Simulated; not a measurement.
# Simulated STM of W(100)-p(2x2)-Li, hollow site, part 2 of 4

Aim: Tersoff-Hamann images and vacuum spectra of W(100)-p(2x2)-Li, hollow site.

Plane-wave DFT, PBE-D3(BJ), built-in PAW (the session's first sound run).

So far, work function, upper face (eV): step 2 (relaxing the slab) 3.63.

## 3. Band densities for the images

This step: plane-wave DFT, PBE-D3(BJ), built-in PAW; Tersoff-Hamann images.

In the Tersoff-Hamann model the current follows the density of the states between the Fermi level and the bias, at the tip's place. That density is a faint tail, so the mesh is dense, empty bands are added and converged tightly, and narrow windows give the spectrum.

Input file input.yaml:

```yaml
crystal:
  lattice:
    - [6.32, 0.0, 0.0]
    - [0.0, 6.32, 0.0]
    - [0.0, 0.0, 25.2574209661]
  atoms:
    - { symbol: W, position: [0.0, 0.0, 0.3365347559] }
    - { symbol: W, position: [0.0, 0.5, 0.3365347559] }
    - { symbol: W, position: [0.5, 0.0, 0.3365347559] }
    - { symbol: W, position: [0.5, 0.5, 0.3365347559] }
    - { symbol: W, position: [0.25, 0.25, 0.3990906282] }
    - { symbol: W, position: [0.25, 0.75, 0.3990906282] }
    - { symbol: W, position: [0.75, 0.25, 0.3990906282] }
    - { symbol: W, position: [0.75, 0.75, 0.3990906282] }
    - { symbol: W, position: [0.0029070823, 0.0029070823, 0.4613482606] }
    - { symbol: W, position: [0.0029070823, 0.4970929177, 0.4613482606] }
    - { symbol: W, position: [0.4970929177, 0.0029070823, 0.4613482606] }
    - { symbol: W, position: [0.4970929177, 0.4970929177, 0.4613482606] }
    - { symbol: W, position: [0.25, 0.25, 0.5294172183] }
    - { symbol: W, position: [0.25, 0.75, 0.5250689059] }
    - { symbol: W, position: [0.75, 0.25, 0.5250689059] }
    - { symbol: W, position: [0.75, 0.75, 0.5209757335] }
    - { symbol: W, position: [-0.021154669, -0.021154669, 0.5829209859] }
    - { symbol: W, position: [-0.021154669, 0.521154669, 0.5829209859] }
    - { symbol: W, position: [0.521154669, -0.021154669, 0.5829209859] }
    - { symbol: W, position: [0.521154669, 0.521154669, 0.5829209859] }
    - { symbol: Li, position: [0.25, 0.25, 0.6479874654] }
kpoints:
  mp_grid: { grid: [10, 10, 1] }
hamiltonian:
  xc: pbe
  dispersion: d3bj
scf:
  occupations: { method: fermi_dirac, width: 0.05 }
  convergence: { dr2_threshold: 1.0e-09 }
  n_extra_bands: 39
efield:
  axis: 3
  dipole_correction: true
  ramp_position: 0.97
  ramp_width: 0.06
output:
  band_densities:
    - { e_range: [-0.2, 0] }
    - { e_range: [-0.7, 0] }
    - { e_range: [-1.5, 0] }
    - { e_range: [0, 0.2] }
    - { e_range: [0, 0.7] }
    - { e_range: [0, 1.5] }
    - { e_range: [-2.0, -1.8] }
    - { e_range: [-1.8, -1.6] }
    - { e_range: [-1.6, -1.4] }
    - { e_range: [-1.4, -1.2] }
    - { e_range: [-1.2, -1.0] }
    - { e_range: [-1.0, -0.8] }
    - { e_range: [-0.8, -0.6] }
    - { e_range: [-0.6, -0.4] }
    - { e_range: [-0.4, -0.2] }
    - { e_range: [0.2, 0.4] }
    - { e_range: [0.4, 0.6] }
    - { e_range: [0.6, 0.8] }
    - { e_range: [0.8, 1.0] }
    - { e_range: [1.0, 1.2] }
    - { e_range: [1.2, 1.4] }
    - { e_range: [1.4, 1.6] }
    - { e_range: [1.6, 1.8] }
    - { e_range: [1.8, 2.0] }
  band_residual_tolerance: 0.0001
  dos: { projected: true, e_range: [-5, 4] }
  write_potential: true
  write_density: true
  volumetric_format: npy
```

Started as:

```
$ dft run input.yaml --threads 4 --pin off --max-ram 12288MiB --backend cpu --events-out ev --progress --plain --runs-dir out
```

Numbers of over 12 decimals in the logs are rounded to 6 here.

Output:

```text
[...]
Crystal: 21 atoms, lattice volume = 1008.842 Å³
Basis set: ecut = 420 eV, 19745 PW (Γ)
Bands: 181, of which v1, the nominal top of the filled ones, is band 142 counted from 1 (141 counted from 0)
Symmetry: 8 space group operations
[...]
k-points: 21 of 100
[...]
SCF iter   1: F=—  HF=-207891.221766 eV  |F-HF|=—  |Δ(HF+E_count)|=         —  Δρ=5.65e-3  dr2=1.16e0  ethr=1.77e-3  p=0.211 e·Å  D=3.78e-2 V/Å  ΔV_dip=-0.96 eV  dr2_dipole=1.81e-1  V_vac-E_F(+/−)=3.44/4.40 eV  ⟨swp⟩=9.7  Hψ=18547  notcnv=0  defer=138
[...]
SCF iter  11: F=-207891.124910 eV  HF=-207891.124910 eV  |F-HF|=8.73e-11  |Δ(HF+E_count)|=   2.15e-9  Δρ=1.78e-7  dr2=6.57e-10  ethr=1.00e-12  p=0.133 e·Å  D=2.39e-2 V/Å  ΔV_dip=-0.60 eV  dr2_dipole=1.67e-11  V_vac-E_F(+/−)=3.63/4.23 eV  ⟨swp⟩=19.7  Hψ=16661  notcnv=0
SCF 1 converged in 11 iterations: F = -207891.124910 eV  dr2 = 6.57e-10
[...]
NSCF: frozen V_eff on 11 k-points
efield: sawtooth ramp at fractional position 0.9700 (kept from the solve that this one continues, or follows in the run), width 0.0600; the density the first Hamiltonian is built on has a dipole p = 0.133 e·Å; the dipole correction subtracts the counter field D = 2.39e-2 V/Å, which shifts the + side's vacuum level by -0.60 eV against the − side's; the planar-averaged density in the ramp window peaks in size at 1.3e-6 e/Å³
[...]
SCF converged after 11 iterations
Free energy (F): -207891.124910 eV
[...]
Internal energy: -207890.940078 eV  (E = F + TS)
E sigma→0 (E₀):  -207891.032494 eV
Entropy (-TS):   -0.184832 eV (-8.802 meV/atom)
Fermi energy:    4.538170 eV
Dipole field:    D = 0.023887 V/Å  (p = 0.133174 e·Å, saw-weighted, corrected)
Work function:   Φ+ = 3.6303 eV   Φ− = 4.2336 eV
[...]
--- Band table (eV; the first three rows and the last of 21) ---
  k-point 0: bands = [... 138 lower, 4.5426, 4.5426, 4.5466, 4.6882, 4.6882, 4.6900, 4.7660, 5.4712, ... 35 higher]
  k-point 1: bands = [... 138 lower, 4.3948, 4.4935, 4.5806, 4.6092, 4.6539, 4.8829, 5.0819, 5.2560, ... 35 higher]
  k-point 2: bands = [... 138 lower, 4.3554, 4.5347, 4.6096, 4.6838, 4.7028, 4.9014, 5.1527, 5.2385, ... 35 higher]
  k-point 20: bands = [... 138 lower, 4.1846, 4.3285, 4.3339, 4.3339, 4.3339, 4.3875, 4.4121, 4.4879, ... 35 higher]
--- Band densities, each state counted as filled ---
  window                                       electrons  max residual (eV)  cut levels
  e_range: [-0.2, 0]                            4.500000             4.1e-6           0
  e_range: [-0.7, 0]                           16.000000             4.1e-6           0
  e_range: [-1.5, 0]                           30.080000             4.1e-6           0
  e_range: [0, 0.2]                             4.080000             2.2e-5           0
  e_range: [0, 0.7]                            12.200000             3.5e-5           0
  e_range: [0, 1.5]                            31.380000             3.5e-5           0
  e_range: [-2, -1.8]                           4.940000             1.6e-6           0
  e_range: [-1.8, -1.6]                         5.180000             1.8e-6           0
  e_range: [-1.6, -1.4]                         4.400000             1.4e-6           0
  e_range: [-1.4, -1.2]                         3.700000             1.9e-6           0
  e_range: [-1.2, -1]                           3.140000             1.8e-6           0
  e_range: [-1, -0.8]                           3.340000             1.7e-6           0
  e_range: [-0.8, -0.6]                         3.400000             1.8e-6           0
  e_range: [-0.6, -0.4]                         5.540000             1.8e-6           0
  e_range: [-0.4, -0.2]                         4.260000             1.9e-6           0
  e_range: [0.2, 0.4]                           3.120000             3.0e-5           0
  e_range: [0.4, 0.6]                           3.160000             3.4e-5           0
  e_range: [0.6, 0.8]                           3.280000             3.5e-5           0
  e_range: [0.8, 1]                             4.060000             3.5e-5           0
  e_range: [1, 1.2]                             5.020000             3.5e-5           0
  e_range: [1.2, 1.4]                           4.960000             3.5e-5           0
  e_range: [1.4, 1.6]                           6.040000             2.8e-5           0
  e_range: [1.6, 1.8]                           5.300000             3.0e-5           0
  e_range: [1.8, 2]                             5.040000             3.3e-5           0
```

The job ended after 6.5 min (4 threads of Intel Xeon Platinum 8259CL at 2.50GHz (Skylake/Cascade Lake), shared host; peak memory 5.8 GiB).

Numbers from this step:

| Quantity | Value |
| --- | --- |
| energy at zero smearing | -207891.0325 eV |
| work function, lower face | 4.234 eV |
| dipole along the normal | 0.1332 e·Å |
| decay constant at -0.2 V | 1.033 Å⁻¹ |
| decay constant at -0.7 V | 1.043 Å⁻¹ |
| decay constant at -1.5 V | 1.053 Å⁻¹ |
| decay constant at +0.2 V | 0.9974 Å⁻¹ |
| decay constant at +0.7 V | 1.002 Å⁻¹ |
| decay constant at +1.5 V | 0.9126 Å⁻¹ |
| step between the vacuum levels | -0.6033 eV |

Tip height over the top atom over a1 and a2. Constant current at the density 3.100e-06 e/Å^3, sample bias +0.2 V.

Values in Å, 12 rows by 16 columns, each cell a mean:
```
4.007 4.002 3.994 3.989 3.989 3.992 3.998 4.005 4.010 4.013 4.014 4.014 4.014 4.014 4.013 4.011
4.002 3.990 3.976 3.967 3.965 3.971 3.981 3.996 4.009 4.021 4.027 4.031 4.031 4.028 4.021 4.012
3.999 3.981 3.963 3.952 3.949 3.956 3.970 3.991 4.007 4.024 4.034 4.040 4.040 4.035 4.025 4.012
3.999 3.982 3.964 3.953 3.951 3.958 3.971 3.991 4.007 4.023 4.034 4.039 4.039 4.035 4.025 4.012
4.003 3.991 3.979 3.970 3.968 3.974 3.984 3.998 4.009 4.020 4.026 4.029 4.029 4.027 4.020 4.012
4.008 4.003 3.997 3.992 3.991 3.994 4.000 4.006 4.010 4.011 4.011 4.010 4.010 4.011 4.011 4.010
4.009 4.010 4.010 4.009 4.008 4.009 4.010 4.010 4.006 3.999 3.992 3.987 3.986 3.990 3.998 4.004
4.005 4.011 4.015 4.015 4.015 4.015 4.014 4.009 4.000 3.985 3.972 3.963 3.962 3.970 3.984 3.997
4.002 4.010 4.015 4.016 4.016 4.016 4.014 4.007 3.995 3.977 3.961 3.950 3.949 3.958 3.975 3.991
4.003 4.011 4.015 4.015 4.015 4.016 4.014 4.007 3.996 3.979 3.964 3.953 3.952 3.961 3.977 3.992
4.007 4.012 4.014 4.013 4.013 4.014 4.013 4.010 4.002 3.990 3.979 3.971 3.971 3.977 3.989 3.999
4.010 4.009 4.006 4.004 4.003 4.005 4.007 4.009 4.008 4.004 4.000 3.996 3.996 3.999 4.004 4.007
```
Columns: a1 from 0 to 0.978; rows upwards: a2 from 0 to 0.978.

Tip height over the top atom over a1 and a2. Constant current at the density 1.144e-05 e/Å^3, sample bias +0.7 V.

Ten even steps from '_' (3.83 Å) to '@' (4.13 Å):
```
******++++++++++++******++++++++++++++++++++**
++++++============++++++++******************++
++====----::::----====++++******************++
++==--::........::--====++******######******++
==--::....______..::--==++****##########****++
==--::..________..::--==++****##########****++
==--::..________..::--==++****##########****++
++==--::........::--====++****########******++
++====--::::::::----==++++******************++
++++======----======++++++******************++
++++++++++++++++++++++++++++++++++++++++++++++
************************++++++==========++++**
****################****++++====------====++**
**####%%%%%%%%%%%%####**++==----::::::--==++**
**##%%%%@@@@@@@@%%%%##**++==--::......::--==++
**##%%@@@@@@@@@@@@%%##**++==::..______..--==++
**##%%@@@@@@@@@@@@%%##**++--::..______..::==++
**##%%@@@@@@@@@@@@%%##**++--::..______..::==++
**##%%@@@@@@@@@@@@%%##**++==::..____....--==++
**##%%%%@@@@@@@@%%%%##**++==--::......::--==++
**####%%%%%%%%%%%%####**++====--::::::--==++**
****################****++++====------====++**
************************++++++++======++++++**
```
Columns: a1 from 0 to 0.978; rows upwards: a2 from 0 to 0.978.

Tip height over the top atom over a1 and a2. Constant current at the density 8.455e-04 e/Å^3, sample bias +1.5 V.

Values in Å, 12 rows by 16 columns, each cell a mean:
```
2.50 2.55 2.58 2.59 2.59 2.59 2.57 2.52 2.46 2.36 2.27 2.20 2.19 2.25 2.35 2.44
2.35 2.37 2.37 2.36 2.36 2.37 2.38 2.36 2.32 2.25 2.17 2.10 2.09 2.15 2.24 2.31
2.23 2.23 2.20 2.16 2.15 2.18 2.22 2.23 2.21 2.15 2.08 2.01 2.00 2.06 2.14 2.20
2.24 2.24 2.22 2.18 2.18 2.20 2.23 2.25 2.23 2.16 2.09 2.02 2.01 2.07 2.15 2.21
2.37 2.40 2.40 2.40 2.40 2.40 2.40 2.39 2.34 2.26 2.18 2.11 2.11 2.17 2.26 2.33
2.52 2.57 2.60 2.62 2.62 2.61 2.59 2.54 2.48 2.38 2.28 2.20 2.20 2.26 2.37 2.46
2.63 2.70 2.75 2.77 2.78 2.76 2.73 2.66 2.58 2.45 2.33 2.23 2.22 2.30 2.44 2.55
2.69 2.77 2.84 2.87 2.87 2.85 2.81 2.73 2.63 2.48 2.33 2.20 2.19 2.29 2.46 2.60
2.71 2.80 2.87 2.90 2.91 2.89 2.85 2.76 2.65 2.48 2.31 2.15 2.14 2.27 2.46 2.61
2.71 2.80 2.86 2.89 2.90 2.88 2.84 2.75 2.65 2.48 2.31 2.17 2.15 2.28 2.46 2.61
2.67 2.75 2.81 2.84 2.84 2.83 2.79 2.71 2.62 2.47 2.33 2.22 2.20 2.30 2.46 2.58
2.59 2.66 2.70 2.72 2.73 2.72 2.69 2.62 2.55 2.43 2.32 2.23 2.22 2.29 2.42 2.52
```
Columns: a1 from 0 to 0.978; rows upwards: a2 from 0 to 0.978.

Tip height over the top atom over a1 and a2. Constant current at the density 9.591e-06 e/Å^3, sample bias -0.7 V.

Values in Å, 12 rows by 16 columns, each cell a mean:
```
3.99 4.01 4.03 4.05 4.05 4.04 4.03 4.00 3.98 3.95 3.93 3.91 3.91 3.92 3.95 3.97
3.96 3.99 4.02 4.03 4.03 4.03 4.01 3.98 3.95 3.91 3.89 3.87 3.87 3.88 3.91 3.94
3.95 3.98 4.01 4.02 4.02 4.01 3.99 3.96 3.93 3.89 3.87 3.85 3.85 3.86 3.89 3.92
3.95 3.98 4.01 4.02 4.03 4.02 4.00 3.96 3.93 3.89 3.87 3.85 3.85 3.86 3.89 3.92
3.97 3.99 4.02 4.03 4.04 4.03 4.01 3.98 3.95 3.92 3.89 3.88 3.88 3.89 3.91 3.94
4.00 4.02 4.04 4.05 4.05 4.04 4.03 4.01 3.98 3.95 3.93 3.92 3.92 3.93 3.95 3.98
4.02 4.04 4.05 4.06 4.06 4.05 4.05 4.03 4.02 3.99 3.98 3.97 3.97 3.97 3.99 4.01
4.05 4.05 4.06 4.06 4.06 4.06 4.06 4.05 4.04 4.02 4.01 4.00 4.00 4.01 4.02 4.04
4.05 4.06 4.06 4.06 4.06 4.06 4.06 4.06 4.05 4.04 4.03 4.02 4.02 4.03 4.04 4.05
4.05 4.06 4.06 4.06 4.06 4.06 4.06 4.06 4.05 4.04 4.03 4.02 4.02 4.02 4.04 4.05
4.04 4.05 4.06 4.06 4.06 4.06 4.05 4.04 4.03 4.01 4.00 3.99 3.99 4.00 4.01 4.03
4.01 4.03 4.05 4.05 4.06 4.05 4.04 4.02 4.00 3.98 3.96 3.95 3.95 3.96 3.98 4.00
```
Columns: a1 from 0 to 0.978; rows upwards: a2 from 0 to 0.978.

Density over a1 and a2. Constant height 4 Å over the top atom, sample bias -0.7 V.

Ten even steps from '0' (0.71 × 1e-5 e/Å³) to '9' (1.09 × 1e-5 e/Å³):
```
67889999887654433333445
56788998876543322222344
45678888766432211111234
45677887765432100001123
34567777765321100000123
34567777664321100000123
34567777665321100000123
35677887765432100000123
45678888765432211111234
56788898876543221112234
67789999887654332223345
67899999987765443334456
78999999998776555455667
89999999999887666666678
99999999999988776677788
99999999999998877777889
99999999999999887778899
99999999999998887778899
99999999999998877777889
89999999999988776667788
88999999999877665556678
78899999998776554445567
67889999987665433334456
```
Columns: a1 from 0 to 0.978; rows upwards: a2 from 0 to 0.978.

The local density of states 4 A over the top atom by energy, zero at the Fermi level; values in e/(Å³ eV):

```
energy (eV)  mean over the cell  over Li (atom 21)  over W (atom 17)
      -1.90              5.3e-7             9.2e-7            5.3e-7
      -1.70              1.6e-6             2.6e-6            1.5e-6
      -1.50              9.3e-7             1.2e-6            9.5e-7
      -1.30              1.4e-6             2.5e-6            1.4e-6
      -1.10              1.1e-6             1.6e-6            1.0e-6
      -0.90              1.1e-5             1.3e-5            1.1e-5
      -0.70              1.8e-5             2.8e-5            1.8e-5
      -0.50              9.7e-6             1.3e-5            9.7e-6
      -0.30              1.6e-5             1.8e-5            1.6e-5
      -0.10              1.7e-5             1.3e-5            1.7e-5
       0.10              1.6e-5             1.6e-5            1.6e-5
       0.30              2.3e-5             3.7e-5            2.4e-5
       0.50              8.3e-6             1.2e-5            8.7e-6
       0.70              1.6e-5             1.8e-5            1.7e-5
       0.90              2.4e-5             3.7e-5            2.4e-5
       1.10              5.8e-5             1.2e-4            6.0e-5
       1.30              8.8e-5             2.0e-4            9.0e-5
       1.50              6.9e-5             1.7e-4            7.1e-5
       1.70              2.5e-5             4.8e-5            2.8e-5
       1.90              4.9e-5             9.7e-5            5.0e-5
```

States from -1.5 to 0 eV. Planar mean of the window's density against height over the top atom:

| height over the top atom (Å) | planar mean of the window's density (e/Å³) |
| --- | --- |
| 1.50 | 0.00224 |
| 1.75 | 0.00139 |
| 2.00 | 8.6e-4 |
| 2.25 | 5.3e-4 |
| 2.50 | 3.2e-4 |
| 2.75 | 1.9e-4 |
| 3.00 | 1.2e-4 |
| 3.25 | 7.0e-5 |
| 3.50 | 4.2e-5 |
| 3.75 | 2.5e-5 |
| 4.00 | 1.5e-5 |
| 4.25 | 8.7e-6 |
| 4.50 | 5.1e-6 |
| 4.75 | 3.0e-6 |
| 5.00 | 1.7e-6 |
| 5.25 | 1.0e-6 |
| 5.50 | 6.0e-7 |
| 5.75 | 3.5e-7 |
| 6.00 | 2.0e-7 |
| 6.25 | 1.2e-7 |
| 6.50 | 7.0e-8 |
| 6.75 | 4.1e-8 |
| 7.00 | 2.5e-8 |

Projected DOS per atom over height of the atomic layer and energy from the Fermi level. Layers: W4 W4 W4 W4 W4 Li from below.

Values in states/eV, 22 rows by 6 columns, each cell a mean:
```
0.61 0.97 1.35 1.05 0.78 0.14
0.61 1.03 1.11 1.06 0.97 0.10
1.31 1.04 1.08 1.23 1.08 0.11
1.86 1.23 1.28 1.07 1.23 0.32
1.62 0.75 1.04 0.76 1.24 0.38
1.20 0.52 0.83 0.41 1.10 0.11
1.24 0.43 0.56 0.41 1.19 0.12
1.99 0.43 0.54 0.42 1.30 0.17
2.17 0.44 0.46 0.55 1.26 0.17
1.72 0.67 0.42 0.70 1.98 0.34
0.89 0.61 0.39 0.61 1.35 0.21
1.14 0.78 0.72 0.70 1.00 0.14
1.30 0.98 1.22 0.94 1.43 0.19
1.22 0.97 1.13 0.90 1.18 0.12
1.62 1.32 1.38 1.22 1.45 0.04
1.16 1.44 1.09 1.36 1.00 0.02
0.79 1.57 1.40 1.78 1.09 0.02
0.35 0.72 0.60 0.67 0.50 0.04
0.74 1.22 0.88 1.06 0.68 0.04
1.35 1.53 1.26 1.42 1.16 0.05
0.40 0.61 0.76 0.79 0.73 0.04
0.39 0.71 1.01 0.82 0.57 0.05
```
Columns: height of the atomic layer (Å) from 8.5 to 16.4 (not evenly spaced); rows upwards: energy from the Fermi level (eV) from -4.97 to 2.73.

Band density in the ca plane at fractional y = 0.250, with atoms of W and Li within 0.2 Å of it.

Values in units of 1e-2 Å⁻³, 9 rows by 16 columns, each cell a mean:
```
1.4 0.9 0.5 0.4 0.4 0.5 0.5 0.5 0.7 0.3 0.1 0.0 0.0 0.0 0.0 0.0
0.6 0.6 1.1 0.9 0.5 1.0 1.0 0.4 0.4 0.2 0.1 0.0 0.0 0.0 0.0 0.0
0.4 0.5 1.1 1.0 0.5 1.0 1.0 0.4 0.4 0.2 0.1 0.0 0.0 0.0 0.0 0.0
1.2 0.9 0.6 0.5 0.5 0.7 0.6 0.5 0.6 0.3 0.1 0.0 0.0 0.0 0.0 0.0
1.5 0.8 0.3 0.3 0.4 0.3 0.4 0.5 0.8 0.4 0.1 0.0 0.0 0.0 0.0 0.0
0.9 0.8 0.8 0.6 0.5 1.0 1.1 0.5 0.6 0.3 0.1 0.0 0.0 0.0 0.0 0.0
0.5 0.5 1.1 0.8 0.6 1.4 1.4 0.3 0.2 0.2 0.0 0.0 0.0 0.0 0.0 0.0
0.7 0.8 0.9 0.7 0.6 1.3 1.3 0.5 0.5 0.3 0.1 0.0 0.0 0.0 0.0 0.0
1.4 0.8 0.3 0.4 0.5 0.4 0.5 0.5 0.8 0.4 0.1 0.0 0.0 0.0 0.0 0.0
```
Columns run along c (16.0 Å, from fractional 0.30 to 0.93 of the cell), rows up along a (6.3 Å). Atoms in or near the plane, at fractional coordinates: W at (0.40, 0.25), W at (0.40, 0.75), W at (0.53, 0.25), W at (0.53, 0.75), Li at (0.65, 0.25).

Band density in the ca plane at fractional y = 0.250, with atoms of W and Li within 0.2 Å of it.

Ten steps, logarithmic in the rise over the least value, from '0' (0.00 × 1e-2 Å⁻³) to '9' (9.14 × 1e-2 Å⁻³), each cell a mean:
```
78887654555666655556677766532110000000000000
77777776776666777776666665432110000000000000
66667888986667898987666655432100000000000000
55566788986666898976666554432100000000000000
55566788986666898976666554432100000000000000
66667888986667898987666655432100000000000000
77777776766666777776666665432110000000000000
78887654555666555556677766532110000000000000
88887544455665555556677776543210000000000000
78887665566666666677777776543210000000000000
67777887876666898887766666542110000000000000
56667798986667899997665565332110000000000000
55566688986666799986654465222110000000000000
66667798986667899997665565432110000000000000
67777887876666788887767766542110000000000000
78887665566666666677777776543210000000000000
88887544455665555556677776543210000000000000
```
Columns run along c (16.0 Å, from fractional 0.30 to 0.93 of the cell), rows up along a (6.3 Å). Atoms in or near the plane, at fractional coordinates: W at (0.40, 0.25), W at (0.40, 0.75), W at (0.53, 0.25), W at (0.53, 0.75), Li at (0.65, 0.25).

Band density in the ca plane at fractional y = 0.250, with atoms of W and Li within 0.2 Å of it.

Ten steps, logarithmic in the rise over the least value, from '0' (0.00 Å⁻³) to '9' (0.18 Å⁻³), each cell a mean:
```
77777655566666665566666665432100000000000000
67777776776667776777666654432100000000000000
56677898987667898987666554322100000000000000
55667798986666898987665554321100000000000000
55667798986666898987665554321100000000000000
56677898987667898987666554322100000000000000
67777776776667776777666655432100000000000000
77777655566666665566666665432100000000000000
77876654566666655566667765432100000000000000
67777665666666666677777765432110000000000000
66777887887667898887766665432100000000000000
56677898997667899997766555322100000000000000
55667798986666799987665466222100000000000000
56677898997667899997766555332100000000000000
66777887887667888887766665432100000000000000
67777665666666666677777765432110000000000000
77876554566666655566667765432100000000000000
```
Columns run along c (16.0 Å, from fractional 0.30 to 0.93 of the cell), rows up along a (6.3 Å). Atoms in or near the plane, at fractional coordinates: W at (0.40, 0.25), W at (0.40, 0.75), W at (0.53, 0.25), W at (0.53, 0.75), Li at (0.65, 0.25).

By hand: a state at energy E under a flat barrier decays with κ = 0.512 √(barrier in eV) Å⁻¹. For the window at +0.2 V the mean barrier is 3.63 − (+0.10) = 3.53 eV, so κ = 0.96 Å⁻¹ for states at the zone centre; the fit gives 1.00 Å⁻¹. It is larger, as for states with momentum along the surface, which decay faster.

Over the biases and setpoints the corrugation runs from 0.097 to 0.94 Å.

(Part 2 of 4 ends here.)

[Logs are printed without paths, hosts, clocks, repeated set-up lines and the standing remarks that a program may print on its own settings, such as how far it seeks lower states.]

[Hosts, paths, dates, database ids (printed as entryN), source tags and the programs' standing remarks are cut or masked in the printed files.]
